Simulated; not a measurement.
# The 1T-CoBrI monolayer between two gates, part 2 of 3

How does the 1T-CoBrI monolayer take up charge from its gate?

Plane-wave DFT, PBE-D3(BJ), built-in PAW.

So far. Step 2 (Relaxing the slab): The lattice constant a goes from 3.680 to 3.712 Å.

## Step 3: Gated layer, added electrons 0

The slab is cut off from its images along the normal. A charged sheet stands for each gate, the layer takes the opposite charge, and a barrier ahead of the sheet keeps electrons from leaking to it. The uncharged case sets the zero; a dense mesh is needed because few carriers fill a small part of the zone.

The cell differs from the one that the last finished run ended in (c 36.363 → 35.513 Å).

input.yaml reads:

```yaml
crystal:
  lattice:
    - [3.7115194704, 0.0, 0.0]
    - [-1.8557597352, 3.214270148, 0.0]
    - [0.0, 0.0, 35.5132983095]
  atoms:
    - { symbol: I, position: [0.6666666667, 0.3333333333, 0.4603909177], spin: -0.01 }
    - { symbol: Co, position: [0.0, 0.0, 0.5018746536], spin: 0.94 }
    - { symbol: Br, position: [0.3333333333, 0.6666666667, 0.5396090823], spin: 0.03 }
  periodic: [true, true, false]
  symmetry: { detect: true }
magnetization:
  spin_polarized: true
kpoints:
  mp_grid: { grid: [36, 36, 1] }
  band_path:
    path: [[0, 0, 0], [0.5, 0, 0], [0.33333333, 0.33333333, 0], [0, 0, 0]]
    npoints: 16
hamiltonian:
  xc: pbe
  dispersion: d3bj
scf:
  occupations: { method: fermi_dirac, width: 0.05 }
  convergence: { dr2_threshold: 1.0e-10 }
output:
  forces: true
  eigenvalues: true
  dos: { projected: true, e_range: [-3, 3], de: 0.01 }
  write_potential: true
  write_density: true
  volumetric_format: npy
  elf: true
external_charges:
  - { charge: 0, barrier: 10, axis: 3, height: 21.663, sigma: 0.25 }
  - { charge: 0, barrier: 10, axis: 3, height: 13.85, sigma: 0.25 }
```

Started as:

```console
$ dft run input.yaml --threads 4 --pin off --max-ram 12288MiB --backend cpu --events-out ev --progress --plain --runs-dir out
```

Numbers of over 12 decimals in the logs are rounded to 6 here.

The program printed:

```text
[...]
Crystal: 3 atoms, lattice volume = 423.667 Å³
Basis set: ecut = 420 eV, 8315 PW (Γ), exchange–correlation on 50×50×480 points (8 copies of the dense FFT grid, shifted against one another)
Bands: 26, of which v1, the nominal top of the filled ones, is band 21 counted from 1 (20 counted from 0)
Symmetry: 6 space group operations
[...]
k-points: 127 of 1296 (time reversal used)
[...]
Starting moments: Σ|m| = 0.98 μB on 3 of 3 sites
[...]
SCF iter   1: F=—  HF=-15420.825776 eV  |F-HF|=—  |Δ(HF+E_count)|=         —  Δρ=1.35e-2 (↑1.22e-2 ↓1.35e-2)  dr2=2.47e0  dr2_m=9.07e-2  M=1.043 μB ∫|m|=1.071 μB  β_m=0.30  ethr=3.10e-3  ⟨swp⟩=23.4  Hψ=73736  notcnv=0
[...]
SCF iter  15: F=-15423.130038 eV  HF=-15423.130038 eV  |F-HF|=1.00e-10  |Δ(HF+E_count)|=  4.02e-10  Δρ=1.51e-8 (↑1.51e-8 ↓1.03e-8)  dr2=5.12e-12  dr2_m=2.97e-13  M=1.002 μB ∫|m|=1.098 μB  ethr=1.00e-12  ⟨swp⟩=11.7  Hψ=52467  notcnv=0
SCF 1 converged in 15 iterations: F = -15423.130038 eV  dr2 = 5.12e-12
[...]
NSCF: frozen V_eff on 49 k-points
SCF converged after 15 iterations
Magnetization: 1.0016 μB (21.0008 up, 19.9992 down)
Absolute magnetization: 1.0977 μB (∫|ρ↑−ρ↓|, with the PAW one-centre terms)
[...]
Per-site moments (μB) at R_I (Å): [(-0.00644736, 1.072673), (0.935676, 1.042539), (0.026814, 1.042539)]
Free energy (F): -15423.130038 eV
[...]
Internal energy: -15423.106004 eV  (E = F + TS)
E sigma→0 (E₀):  -15423.118021 eV
Entropy (-TS):   -0.024034 eV (-8.011 meV/atom)
Fermi energy:    -4.528346 eV
[...]
--- Forces (eV/Å), atoms and charges each counted from 1 ---
  atom   1  I      0.00000000    -0.00000000     0.21307353
  atom   2  Co     0.00000000    -0.00000000     0.01245761
  atom   3  Br     0.00000000     0.00000000    -0.10724869
  external charge   1     0.00000000     0.00000000     0.11816779
  external charge   2     0.00000000     0.00000000    -0.23645067
  max |Σ_I F_I| component, the external charges' with the atoms': 4.30e-7 eV/Å
--- Band table (eV; the first three rows and the last of 254) ---
  k-point 0 ↑: bands = [... 17 lower, -5.9279, -5.9279, -5.5491, -3.9477, -3.9477, -0.5492, 0.3914, 2.3819, ... 1 higher]
  k-point 1 ↑: bands = [... 17 lower, -5.8970, -5.8728, -5.5256, -3.9859, -3.9567, -0.5101, 0.4469, 2.3241, ... 1 higher]
  k-point 2 ↑: bands = [... 17 lower, -5.8691, -5.7787, -5.4721, -4.0918, -3.9824, -0.3976, 0.6008, 2.1770, ... 1 higher]
  k-point 126 ↓: bands = [... 17 lower, -5.2381, -4.9792, -4.8892, -3.7276, -3.3437, 0.1923, 1.6670, 2.8650, ... 1 higher]
```

Elapsed: 2.8 min, on 4 threads of Arm Neoverse V1, shared host; peak memory 2.3 GiB.

The column dr2 measures how far the density is from self-consistency, as an energy; F and HF (Harris–Foulkes) agree once it is small.

Numbers from this step:

```
energy at zero smearing                                                             : -15423.1180 eV
site moments                                                                        : -0.006447, 0.9357, 0.02681 μB
potential beyond the upper barrier and gate, less the barrier, from the Fermi level : 5.005 eV
```

Running mean over a fixed 2.5 Å (it still follows the layers) of the planar mean; beyond a gate it holds the 10 eV model barrier. The electron's electrostatic potential energy less the Fermi level by z:

```csv
z (Å),electron's electrostatic potential energy less the Fermi level (eV)
4,14.1
5,14.1
6,14.1
7,14.1
8,14.1
9,14.1
10,14.1
11,14.1
12,14.0
13,12.4
14,8.16
15,1.89
16,-2.16
17,-5.46
18,-7.13
19,-5.72
20,-1.15
21,6.46
22,11.3
23,14.7
24,15.0
25,15.0
26,15.0
27,15.0
28,15.0
29,15.0
30,15.0
31,15.0
32,15.0
```

The density of states has structure finer than the step of the table below, so its rows give means over 0.1 eV, whole bins alone (the curve runs from -3 to 1.99 eV). Peaks (eV: height): total -0.91: 13.2, -0.85: 10.3, -0.77: 14.1, -0.50: 18.1, -0.38: 13.2, -0.31: 12.8, 1.27: 10.2; up -1.33: 4.73, -1.18: 5.03, -1.06: 6.82, -0.91: 10.8, -0.85: 7.50, -0.77: 7.11, 0.05: 6.15; down -2.11: 5.42, -0.76: 8.23, -0.70: 7.89, -0.50: 18.1, -0.38: 11.8, -0.31: 10.2, 1.27: 10.2.

The density of states by energy, zero at the Fermi level; means over each step; values in states/eV a cell:

```csv
energy (eV),total,up,down
-2.9,3.18,1.21,1.97
-2.8,2.66,1.07,1.59
-2.7,2.36,0.967,1.39
-2.6,2.14,0.888,1.25
-2.5,1.98,0.832,1.15
-2.4,2.04,0.929,1.11
-2.3,2.39,0.999,1.39
-2.2,2.46,1.39,1.06
-2.1,2.94,1.05,1.89
-2.0,0.517,0.205,0.312
-1.9,0.434,0.171,0.263
-1.8,0.370,0.139,0.231
-1.7,0.308,0.106,0.202
-1.6,0.202,0.0288,0.173
-1.5,0.733,0.598,0.134
-1.4,2.22,2.22,5.4e-4
-1.3,3.71,3.71,0
-1.2,3.41,3.41,0
-1.1,3.05,3.05,0
-1.0,4.78,4.78,0
-0.9,8.69,6.69,1.99
-0.8,10.0,5.35,4.68
-0.7,4.39,0.243,4.15
-0.6,0.516,0,0.516
-0.5,9.64,0.306,9.34
-0.4,9.29,1.48,7.81
-0.3,6.27,2.93,3.35
-0.2,1.97,1.97,0
-0.1,1.52,1.52,0
0.0,3.33,3.33,0
0.1,3.87,3.87,0
0.2,2.59,2.59,0
0.3,1.10,1.10,0
0.4,0.487,0.487,0
0.5,0.419,0.419,0
0.6,0.0932,0.0932,0
0.7,0,0,0
0.8,2.50,0,2.50
0.9,3.61,0,3.61
1.0,1.64,0,1.64
1.1,1.93,0,1.93
1.2,3.73,0,3.73
1.3,5.96,0,5.96
1.4,0.634,0,0.634
1.5,0.162,0,0.162
1.6,0,0,0
```

Projected DOS per atom over height of the atomic layer and energy from the Fermi level. Layers: I Co Br from below.

Values in states/eV, 22 rows by 3 columns, each cell a mean:
```
0.0 0.0 0.0
0.0 0.0 0.0
0.2 0.6 0.1
0.7 2.9 0.5
0.3 1.8 0.3
0.1 0.9 0.1
0.1 0.1 0.0
0.5 0.7 0.3
0.9 1.8 0.6
0.5 1.1 0.3
0.6 8.5 0.6
0.1 1.6 0.1
0.3 7.6 0.5
0.1 3.7 0.2
0.1 3.0 0.1
0.1 0.5 0.1
0.1 0.1 0.1
0.3 0.1 0.2
1.3 0.2 1.2
0.9 0.3 0.8
1.1 0.4 0.8
1.6 0.7 0.9
```
Columns: height of the atomic layer (Å) from 16.4 to 19.2; rows upwards: energy from the Fermi level (eV) from -2.98 to 1.97.

Projected DOS per atom, spin up over height of the atomic layer and energy from the Fermi level. Layers: I Co Br from below.

Ten even steps from '0' (0.00 states/eV) to '9' (4.65 states/eV), each cell a mean:
```
000
000
000
000
000
000
000
110
131
020
020
000
090
070
060
010
000
000
101
000
000
100
```
Columns: height of the atomic layer (Å) from 16.4 to 19.2; rows upwards: energy from the Fermi level (eV) from -2.98 to 1.97.

Projected DOS per atom, spin down over height of the atomic layer and energy from the Fermi level. Layers: I Co Br from below.

Ten even steps from '_' (0.0 states/eV) to '@' (7.5 states/eV), each cell a mean:
```
______
______
______
__--__
__::__
__..__
______
______
______
______
__@@__
__::__
__--__
______
______
______
______
______
______
______
______
..____
```
Columns: height of the atomic layer (Å) from 16.4 to 19.2; rows upwards: energy from the Fermi level (eV) from -2.98 to 1.97.

Deep bands are left out, so band numbers here count from the lowest band kept and differ from the log's. Electronic bands along the path, in eV, zero at the Fermi level; # counts the bands kept:

```csv
point,up #8,up #9,up #10,up #11,down #7,down #8,down #9,down #10
Γ,-1.40,-1.02,0.58,0.58,-0.83,-0.83,-0.57,1.48
halfway,-0.91,-0.78,-0.34,0.26,-0.86,-0.45,-0.31,0.85
M,-1.10,-0.98,0.15,0.28,-0.93,-0.50,-0.48,1.31
halfway,-1.04,-0.92,-0.24,0.10,-0.72,-0.49,-0.42,0.92
K,-0.93,-0.86,-0.47,-0.04,-0.71,-0.45,-0.36,0.80
halfway,-0.90,-0.80,-0.25,-0.11,-0.74,-0.43,-0.34,0.89
Γ,-1.40,-1.02,0.58,0.58,-0.83,-0.83,-0.57,1.48
```

Force by atom:

```csv
atom,x (eV/Å),y (eV/Å),z (eV/Å),size
I1,0.000,0.000,0.213,0.213
Co2,0.000,0.000,0.012,0.012
Br3,0.000,0.000,-0.107,0.107
```

Spin density in the ca plane at fractional y = 0.000, with atoms of Co within 0.2 Å of it.

Ten even steps from '0' (0.0 e/Å³) to '9' (2.6 e/Å³), each cell a mean:
```
00000000000000000001540000000000000000000000
00000000000000000000000000000000000000000000
00000000000000000000000000000000000000000000
00000000000000000000000000000000000000000000
00000000000000000000000000000000000000000000
00000000000000000000000000000000000000000000
00000000000000000000000000000000000000000000
00000000000000000000000000000000000000000000
00000000000000000000210000000000000000000000
00000000000000000001960000000000000000000000
```
Columns run along c (16.0 Å, from fractional 0.30 to 0.75 of the cell), rows up along a (3.7 Å). Atoms in or near the plane, at fractional coordinates: Co at (0.50, 0.00).

Valence density in the ca plane at fractional y = 0.000, with atoms of Co within 0.2 Å of it. It is the smooth field of the valence electrons, not physical close to the nuclei.

Ten steps, logarithmic in the rise over the least value, from '0' (0 e/Å³) to '9' (41 e/Å³), each cell a mean:
```
00000000000000000000002687310000000000000000
00000000000000000000001343100000000000000000
00000000000000000000111111100000000000000000
00000000000000000001111000111100000000000000
00000000000000000011111000111100000000000000
00000000000000000001111000111100000000000000
00000000000000000001111100011000000000000000
00000000000000000000011222100000000000000000
00000000000000000000002565210000000000000000
00000000000000000000013798410000000000000000
```
Columns run along c (16.0 Å, from fractional 0.26 to 0.71 of the cell), rows up along a (3.7 Å). Atoms in or near the plane, at fractional coordinates: Co at (0.50, 0.00).

ELF in the ca plane at fractional y = 0.000, with atoms of Co within 0.2 Å of it. It is the smooth field of the valence electrons, not physical close to the nuclei.

Ten even steps from '0' (0.00) to '9' (0.95), each cell a mean:
```
00000000000000001125883110000000000000000000
00000000000001123212331121100000000000000000
00000000000023456532112355421000000000000000
00000000000146776653114677652100000000000000
00000000000257776663115787763100000000000000
00000000000246776663114777753100000000000000
00000000000134666652113566532000000000000000
00000000000012344421211233210000000000000000
00000000000000012213652111000000000000000000
00000000000000001126994210000000000000000000
```
Columns run along c (16.0 Å, from fractional 0.30 to 0.75 of the cell), rows up along a (3.7 Å). Atoms in or near the plane, at fractional coordinates: Co at (0.50, 0.00).

There is no gap.

## Step 4: Gated layer, added electrons 3×10¹³ per cm²

input.yaml, the sections that differ from step 3:

```yaml
total_charge: -0.03579
kpoints:
  mp_grid: { grid: [36, 36, 1] }
output:
  forces: true
  eigenvalues: true
  write_potential: true
  write_density: true
  volumetric_format: npy
external_charges:
  - { charge: 0, barrier: 10, axis: 3, height: 21.663, sigma: 0.25 }
  - { charge: 0.017895, axis: 3, height: 23.163, sigma: 0.33 }
  - { charge: 0, barrier: 10, axis: 3, height: 13.85, sigma: 0.25 }
  - { charge: 0.017895, axis: 3, height: 12.35, sigma: 0.33 }
# crystal, magnetization, hamiltonian, scf: as in step 3
```

The program printed:

```text
[...]
Crystal: 3 atoms, lattice volume = 423.667 Å³
Basis set: ecut = 420 eV, 8315 PW (Γ), exchange–correlation on 50×50×480 points (8 copies of the dense FFT grid, shifted against one another)
Bands: 26, of which v1, the nominal top of the filled ones, is band 21 counted from 1 (20 counted from 0)
Symmetry: 6 space group operations
[...]
k-points: 127 of 1296 (time reversal used)
[...]
Starting moments: Σ|m| = 0.98 μB on 3 of 3 sites
[...]
SCF iter   1: F=—  HF=-15420.944353 eV  |F-HF|=—  |Δ(HF+E_count)|=         —  Δρ=1.33e-2 (↑1.33e-2 ↓1.32e-2)  dr2=2.52e0  dr2_m=1.22e-1  M=1.096 μB ∫|m|=1.123 μB  β_m=0.30  ethr=3.10e-3  ⟨swp⟩=23.6  Hψ=72946  notcnv=0
[...]
SCF iter  14: F=-15423.278667 eV  HF=-15423.278667 eV  |F-HF|=4.02e-10  |Δ(HF+E_count)|=   2.23e-9  Δρ=3.02e-8 (↑3.02e-8 ↓2.22e-8)  dr2=3.08e-11  dr2_m=8.05e-13  M=1.038 μB ∫|m|=1.133 μB  ethr=1.00e-12  ⟨swp⟩=12.4  Hψ=57131  notcnv=0
SCF 1 converged in 14 iterations: F = -15423.278667 eV  dr2 = 3.08e-11
[...]
SCF converged after 14 iterations
Magnetization: 1.0384 μB (21.0371 up, 19.9987 down)
Absolute magnetization: 1.1333 μB (∫|ρ↑−ρ↓|, with the PAW one-centre terms)
[...]
Per-site moments (μB) at R_I (Å): [(-0.00500304, 1.072673), (0.965878, 1.042539), (0.028694, 1.042539)]
Free energy (F): -15423.278667 eV
[...]
Internal energy: -15423.253854 eV  (E = F + TS)
E sigma→0 (E₀):  -15423.266261 eV
Entropy (-TS):   -0.024812 eV (-8.271 meV/atom)
Fermi energy:    -3.727592 eV
[...]
--- Forces (eV/Å), atoms and charges each counted from 1 ---
  atom   1  I      0.00000000    -0.00000000     0.19906217
  atom   2  Co     0.00000000    -0.00000000     0.00484917
  atom   3  Br     0.00000000     0.00000000    -0.07964114
  external charge   1     0.00000000     0.00000000     0.12638422
  external charge   2     0.00000000     0.00000000    -0.00242658
  external charge   3     0.00000000     0.00000000    -0.25065303
  external charge   4     0.00000000     0.00000000     0.00242377
  max |Σ_I F_I| component, the external charges' with the atoms': 1.41e-6 eV/Å
--- Band table (eV; the first three rows and the last of 254) ---
  k-point 0 ↑: bands = [... 17 lower, -5.1200, -5.1200, -4.7426, -3.1520, -3.1520, 0.1930, 1.1585, 3.1731, ... 1 higher]
  k-point 1 ↑: bands = [... 17 lower, -5.0894, -5.0667, -4.7199, -3.1903, -3.1610, 0.2319, 1.2143, 3.1120, ... 1 higher]
  k-point 2 ↑: bands = [... 17 lower, -5.0604, -4.9733, -4.6675, -3.2966, -3.1869, 0.3437, 1.3688, 2.9581, ... 1 higher]
  k-point 126 ↓: bands = [... 17 lower, -4.4093, -4.1512, -4.0617, -2.8931, -2.5104, 0.9537, 2.4024, 3.5881, ... 1 higher]
```

Run time: 2.4 min. Hardware: 4 threads; peak memory 2.3 GiB.

Numbers from this step:

| Item | Value |
| --- | --- |
| energy at zero smearing | -15423.2663 eV |
| total moment | 1.038 μB |
| site moments | -0.005003, 0.9659, 0.02869 μB |
| potential beyond the upper barrier and gate, less the barrier, from the Fermi level | 4.168 eV |

Site moment by atom:

```csv
atom,site moment (μB)
I1,-0.005
Co2,0.966
Br3,0.029
```

Force by atom:

```csv
atom,x (eV/Å),y (eV/Å),z (eV/Å),size
I1,0.000,0.000,0.199,0.199
Co2,0.000,0.000,0.005,0.005
Br3,0.000,0.000,-0.080,0.080
```

Against the uncharged case this takes +0.80 V.

## Step 5: Gated layer, added electrons -3×10¹³ per cm²

Edit input.yaml of step 4 so:

```diff
@@ -13,3 +13,3 @@
   spin_polarized: true
-total_charge: -0.03579
+total_charge: 0.03579
 kpoints:
@@ -30,4 +30,4 @@
   - { charge: 0, barrier: 10, axis: 3, height: 21.663, sigma: 0.25 }
-  - { charge: 0.017895, axis: 3, height: 23.163, sigma: 0.33 }
+  - { charge: -0.017895, axis: 3, height: 23.163, sigma: 0.33 }
   - { charge: 0, barrier: 10, axis: 3, height: 13.85, sigma: 0.25 }
-  - { charge: 0.017895, axis: 3, height: 12.35, sigma: 0.33 }
+  - { charge: -0.017895, axis: 3, height: 12.35, sigma: 0.33 }
```

The program printed:

```text
[...]
Crystal: 3 atoms, lattice volume = 423.667 Å³
Basis set: ecut = 420 eV, 8315 PW (Γ), exchange–correlation on 50×50×480 points (8 copies of the dense FFT grid, shifted against one another)
Bands: 26, of which v1, the nominal top of the filled ones, is band 20 counted from 1 (19 counted from 0)
Symmetry: 6 space group operations
[...]
k-point 0 ↑: bands = [... 16 lower, -6.9210, -6.7392, -6.7392, -6.3597, -4.7477, -4.7477, -1.2997, -0.3810, ... 2 higher]
  k-point 1 ↑: bands = [... 16 lower, -6.9839, -6.7086, -6.6826, -6.3355, -4.7857, -4.7566, -1.2604, -0.3259, ... 2 higher]
  k-point 2 ↑: bands = [... 16 lower, -7.0979, -6.6818, -6.5881, -6.2808, -4.8913, -4.7822, -1.1473, -0.1728, ... 2 higher]
  k-point 126 ↓: bands = [... 16 lower, -8.3750, -6.0709, -5.8111, -5.7208, -4.5660, -4.1808, -0.5747, 0.9256, ... 2 higher]
[key lines of the parts left out:]
SCF converged after 14 iterations
Magnetization: 0.9652 μB (20.9647 up, 19.9995 down)
Free energy (F): -15422.954476 eV
Fermi energy:    -5.333722 eV
```

Elapsed: 2.5 min, on 4 threads; peak memory 2.3 GiB; 9.8 min of CPU time.

Against the uncharged case this takes -0.81 V.

## Step 6: Gated layer, added electrons 8×10¹³ per cm²

Edit input.yaml of step 5 so:

```diff
@@ -13,3 +13,3 @@
   spin_polarized: true
-total_charge: 0.03579
+total_charge: -0.095438
 kpoints:
@@ -30,4 +30,4 @@
   - { charge: 0, barrier: 10, axis: 3, height: 21.663, sigma: 0.25 }
-  - { charge: -0.017895, axis: 3, height: 23.163, sigma: 0.33 }
+  - { charge: 0.047719, axis: 3, height: 23.163, sigma: 0.33 }
   - { charge: 0, barrier: 10, axis: 3, height: 13.85, sigma: 0.25 }
-  - { charge: -0.017895, axis: 3, height: 12.35, sigma: 0.33 }
+  - { charge: 0.047719, axis: 3, height: 12.35, sigma: 0.33 }
```

The program printed:

```text
[...]
Crystal: 3 atoms, lattice volume = 423.667 Å³
Basis set: ecut = 420 eV, 8315 PW (Γ), exchange–correlation on 50×50×480 points (8 copies of the dense FFT grid, shifted against one another)
Bands: 26, of which v1, the nominal top of the filled ones, is band 21 counted from 1 (20 counted from 0)
Symmetry: 6 space group operations
[...]
k-point 0 ↑: bands = [... 17 lower, -3.7828, -3.7828, -3.4092, -1.8361, -1.8361, 1.4096, 2.4245, 4.2776, ... 1 higher]
  k-point 1 ↑: bands = [... 17 lower, -3.7529, -3.7326, -3.3877, -1.8746, -1.8452, 1.4479, 2.4806, 4.2738, ... 1 higher]
  k-point 2 ↑: bands = [... 17 lower, -3.7229, -3.6408, -3.3372, -1.9816, -1.8713, 1.5585, 2.6358, 4.2219, ... 1 higher]
  k-point 126 ↓: bands = [... 17 lower, -3.0369, -2.7808, -2.6919, -1.5112, -1.1307, 2.2095, 3.6138, 4.7752, ... 1 higher]
[key lines of the parts left out:]
SCF converged after 19 iterations
Magnetization: 1.1016 μB (21.0985 up, 19.9969 down)
Free energy (F): -15423.466982 eV
Fermi energy:    -2.403780 eV
```

Elapsed: 6.2 min, on 4 threads; peak memory 4.9 GiB; 24 min of CPU time.

Against the uncharged case this takes +2.12 V.

## Step 7: Gated layer, added electrons -8×10¹³ per cm²

Edit input.yaml of step 6 so:

```diff
@@ -13,3 +13,3 @@
   spin_polarized: true
-total_charge: -0.095438
+total_charge: 0.095438
 kpoints:
@@ -30,4 +30,4 @@
   - { charge: 0, barrier: 10, axis: 3, height: 21.663, sigma: 0.25 }
-  - { charge: 0.047719, axis: 3, height: 23.163, sigma: 0.33 }
+  - { charge: -0.047719, axis: 3, height: 23.163, sigma: 0.33 }
   - { charge: 0, barrier: 10, axis: 3, height: 13.85, sigma: 0.25 }
-  - { charge: 0.047719, axis: 3, height: 12.35, sigma: 0.33 }
+  - { charge: -0.047719, axis: 3, height: 12.35, sigma: 0.33 }
```

The program printed:

```text
[...]
Crystal: 3 atoms, lattice volume = 423.667 Å³
Basis set: ecut = 420 eV, 8315 PW (Γ), exchange–correlation on 50×50×480 points (8 copies of the dense FFT grid, shifted against one another)
Bands: 26, of which v1, the nominal top of the filled ones, is band 20 counted from 1 (19 counted from 0)
Symmetry: 6 space group operations
[...]
k-point 0 ↑: bands = [... 16 lower, -8.2668, -8.0979, -8.0979, -7.7192, -6.0897, -6.0897, -2.5673, -1.6796, ... 2 higher]
  k-point 1 ↑: bands = [... 16 lower, -8.3315, -8.0688, -8.0398, -7.6937, -6.1275, -6.0985, -2.5276, -1.6251, ... 2 higher]
  k-point 2 ↑: bands = [... 16 lower, -8.4459, -8.0446, -7.9450, -7.6371, -6.2324, -6.1238, -2.4138, -1.4737, ... 2 higher]
  k-point 126 ↓: bands = [... 16 lower, -9.7105, -7.4668, -7.2060, -7.1150, -5.9713, -5.5837, -1.8646, -0.3229, ... 2 higher]
[key lines of the parts left out:]
SCF converged after 14 iterations
Magnetization: 0.9050 μB (20.9048 up, 19.9998 down)
Free energy (F): -15422.601589 eV
Fermi energy:    -6.686026 eV
```

It took 2.5 min on 4 threads; peak memory 2.3 GiB; 9.9 min of CPU time.

Against the uncharged case this takes -2.16 V.

(Part 2 of 3 ends here.)

[Logs are printed without paths, hosts, clocks, repeated set-up lines and the standing remarks that a program may print on its own settings, such as how far it seeks lower states.]

[Hosts, paths, dates, database ids (printed as entryN), source tags and the programs' standing remarks are cut or masked in the printed files.]

[Maps of the electrostatic potential energy from the program leave out the sawtooth potential of an applied field or a dipole correction, so their vacuum need not be flat; planar profiles and work functions include it.]

[The density of states shown here was stored with 400 of the rows of the run's finer table, so its peaks can read low, often by over a quarter, or be missed, and its means over a window can be off by a tenth or more.]
